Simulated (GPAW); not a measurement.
# Screening of a field by 1T-PtSeTe monolayer, part 2 of 2

Aim: the dipole that a field along the normal induces in 1T-PtSeTe monolayer.

GPAW 26.7.0; GPAW, PAW setups; layer in a repeated cell with vacuum, relaxation of atoms and in-plane cell (the session's first sound run).

So far. Step 9 (Field on): The dipole is now 0.0189 e Å, against -0.057 in the run without a field.

**10. In a field**

Level of this step: GPAW, PAW setups; slab in vacuum (GPAW).

run.py reads:

```python
import json
import numpy as np
from ase import Atoms
from gpaw import GPAW, PW
from gpaw.external import ConstantElectricField

slab = Atoms(
    ['Te', 'Pt', 'Se'],
    positions=[
        [1.94386, 1.12229, 8.00000],
        [-0.00000, -0.00000, 9.40123],
        [-0.00000, 2.24458, 10.69668]],
    cell=[[3.88772, 0.0, 0.0], [-1.94386, 3.36687, 0.0], [0.0, 0.0, 18.6967]],
    pbc=[True, True, False])

slab.calc = GPAW(mode=PW(400), xc='PBE', kpts={'size': (9, 9, 1), 'gamma': True},
                 occupations={'name': 'fermi-dirac', 'width': 0.05}, nbands='160%',
                 convergence={'density': 1e-05}, maxiter=200,
                 poissonsolver={'dipolelayer': 'xy'},
                 external=ConstantElectricField(0.3, [0, 0, 1]),
                 symmetry={'tolerance': 1e-3}, txt='slab.txt')
result = {}
energy = slab.get_potential_energy()
fermi = slab.calc.get_fermi_level()
v = slab.calc.get_electrostatic_potential().mean((0, 1)) - fermi
n = slab.calc.get_pseudo_density().mean((0, 1))
L = slab.cell[2, 2]
z = np.arange(len(v)) * L / len(v)
low, high = slab.positions[:, 2].min(), slab.positions[:, 2].max()
below, above = np.interp([low - 5.8, high + 5.8], z, v)
slopes = [np.interp(x, z, np.gradient(v, z)) for x in (low - 5.8, high + 5.8)]
eps = np.array([[slab.calc.get_eigenvalues(k, s) for k in range(len(slab.calc.get_ibz_k_points()))]
                for s in range(slab.calc.get_number_of_spins())]) - fermi
top, bottom = eps[eps < 0].max(), eps[eps > 0].min()
dipole = slab.get_dipole_moment()[2]
print(f'energy {energy:.4f} eV, Fermi level {fermi:.4f} eV, dipole {dipole:.5f} e A')
print(f'potential 5.8 A off the faces, from the Fermi level: lower {below:.4f} eV, upper {above:.4f} eV')
print(f'slope of the potential there: lower {slopes[0]:.5f}, upper {slopes[1]:.5f} eV/A')
print(f'nearest levels on the mesh: {top:.4f} and {bottom:.4f} eV')
print('magnetic moment', round(slab.get_magnetic_moment(), 3))
result.update(energy=energy, fermi=fermi, dipole=dipole, below=below, above=above, slopes=slopes, edges=[top, bottom],
              z=z.tolist(), v=v.tolist(), n=n.tolist(), positions=slab.positions.tolist(),
              forces=slab.get_forces(apply_constraint=False).tolist(), moments=slab.get_magnetic_moments().tolist())
json.dump(result, open('result.json', 'w'))
```

The run is started by

```console
OMP_NUM_THREADS=1 OPENBLAS_NUM_THREADS=1 python run.py
```

What it wrote:

```text
energy -14.1384 eV, Fermi level -1.2431 eV, dipole 0.05669 e A
potential 5.8 A off the faces, from the Fermi level: lower 5.2038 eV, upper 4.4199 eV
slope of the potential there: lower -0.00007, upper 0.00001 eV/A
nearest levels on the mesh: -0.4880 and 0.5182 eV
magnetic moment 0.0
```

The job ended after 97 s (1 thread of Arm Neoverse V2, shared host; peak memory 0.29 GiB).

Table of electrostatic potential energy of an electron (without an applied field's), less the Fermi level, planar mean by z:

| z (Å) | electrostatic potential energy of an electron (without an applied field's), less the Fermi level, planar mean (eV) |
| --- | --- |
| 0 | 4.81 |
| 1 | 5.20 |
| 2 | 5.20 |
| 3 | 5.20 |
| 4 | 5.20 |
| 5 | 5.18 |
| 6 | 4.92 |
| 7 | 1.54 |
| 8 | -16.9 |
| 9 | -9.74 |
| 10 | -7.44 |
| 11 | -8.80 |
| 12 | 3.60 |
| 13 | 4.38 |
| 14 | 4.42 |
| 15 | 4.42 |
| 16 | 4.42 |
| 17 | 4.42 |
| 18 | 4.42 |

The dipole is now 0.0567 e Å, against -0.057 in the run without a field.

**11. The series**

The members are put on one axis.

This step: induced dipole against applied field (GPAW 26.7.0).

Dipole along the normal against field:

| field (V/Å) | dipole along the normal (e·Å) |
| --- | --- |
| -0.200 | -0.132 |
| -0.100 | -0.0940 |
| -0.050 | -0.0752 |
| 0.000 | -0.0567 |
| 0.050 | -0.0376 |
| 0.100 | -0.0188 |
| 0.200 | 0.0189 |
| 0.300 | 0.0567 |

**12. A changed run**

One more run, with changed settings.

This step: GPAW, PAW setups; slab in vacuum (GPAW 26.7.0).

run.py, as its differences from that of step 10:

```diff
@@ -3,4 +3,3 @@
 from ase import Atoms
-from gpaw import GPAW, PW
-from gpaw.external import ConstantElectricField
+from gpaw import GPAW
 
@@ -15,7 +14,6 @@
 
-slab.calc = GPAW(mode=PW(400), xc='PBE', kpts={'size': (9, 9, 1), 'gamma': True},
+slab.calc = GPAW(mode='fd', h=0.4, xc='PBE', kpts={'size': (9, 9, 1), 'gamma': True},
                  occupations={'name': 'fermi-dirac', 'width': 0.05}, nbands='160%',
-                 convergence={'density': 1e-05}, maxiter=200,
+                 convergence={'density': 1e-05}, maxiter=50,
                  poissonsolver={'dipolelayer': 'xy'},
-                 external=ConstantElectricField(0.3, [0, 0, 1]),
                  symmetry={'tolerance': 1e-3}, txt='slab.txt')
```

What it wrote:

```text
energy -13.0035 eV, Fermi level -4.6974 eV, dipole -0.04018 e A
potential 5.8 A off the faces, from the Fermi level: lower 4.4199 eV, upper 4.9749 eV
slope of the potential there: lower -0.00004, upper 0.00002 eV/A
nearest levels on the mesh: -0.4399 and 0.5048 eV
magnetic moment 0.0
```

Wall time 9.8 s (1 thread); peak memory 0.14 GiB.

The run finished. A setting was moved off its sound value on purpose, so it serves as a test and not as the result.

The fault put into the input: a grid far too coarse (mode = "fd" and h = 0.4).

Side by side:

| quantity | this run | sound run | difference |
| --- | --- | --- | --- |
| dipole along the normal (e·Å) | -0.040176 | -0.056684 | 0.0165 |
| upper work function (eV) | 4.9749 | 5.1531 | -0.178 |
| lower work function (eV) | 4.4199 | 4.3727 | 0.0471 |
| upper ionisation energy (eV) | 5.4147 | 5.6428 | -0.228 |

The two runs differ clearly in the dipole along the normal: -0.0402 e·Å against -0.0567 e·Å.

**13. Summary of results**

| Item | Value |
| --- | --- |
| work function, upper and lower face (Fermi level placed in the gap by the smearing) | 5.153 and 4.373 eV |
| ionisation energy from the upper face (highest filled level on the mesh) | 5.64 eV |
| electron affinity from the upper face (lowest empty Kohn-Sham level on the mesh) | 4.63 eV |
| dipole along the normal | -0.0567 e Å |
| induced dipole per field | 0.376 e Å per V/Å |
| out-of-plane polarisability per area, α/(ε0 A) | 5.20 Å |

The field induces 0.376 e Å per V/Å, a polarisable thickness α/(ε0 A) of 5.20 Å beside 2.70 Å between the outermost nuclei. A perfect conductor would give the distance between its two image planes; a dielectric of thickness t gives t(1 - 1/ε). The two faces differ by 0.78 eV, the step that the slab's dipole makes (e p/(ε0 A) gives 0.78 eV), so the dipole layer is needed. The levels nearest the Fermi level on the mesh lie 1.01 eV apart, so the slab is gapped there: the smearing puts the Fermi level inside the gap, and from either face the ionisation energy is the work function plus 0.49 eV. Both are Kohn-Sham levels on the mesh, and semilocal gaps are too small, so the affinity tends to come out too large and the ionisation energy too small. The induced dipole is linear in the field over this range. With elements this heavy, spin-orbit coupling can move band edges by tenths of an eV. The relaxation of atoms and cell ran in a fully periodic cell without the dipole layer, so the atoms of this polar layer felt a small spurious field. The layer's cell and atoms come from the relaxation; spin-orbit coupling and temperature are left out.

[Logs are printed without paths, hosts, clocks, repeated set-up lines and the standing remarks that a program may print on its own settings, such as how far it seeks lower states.]

[Hosts, paths, dates, database ids (printed as entryN), source tags and the programs' standing remarks are cut or masked in the printed files.]
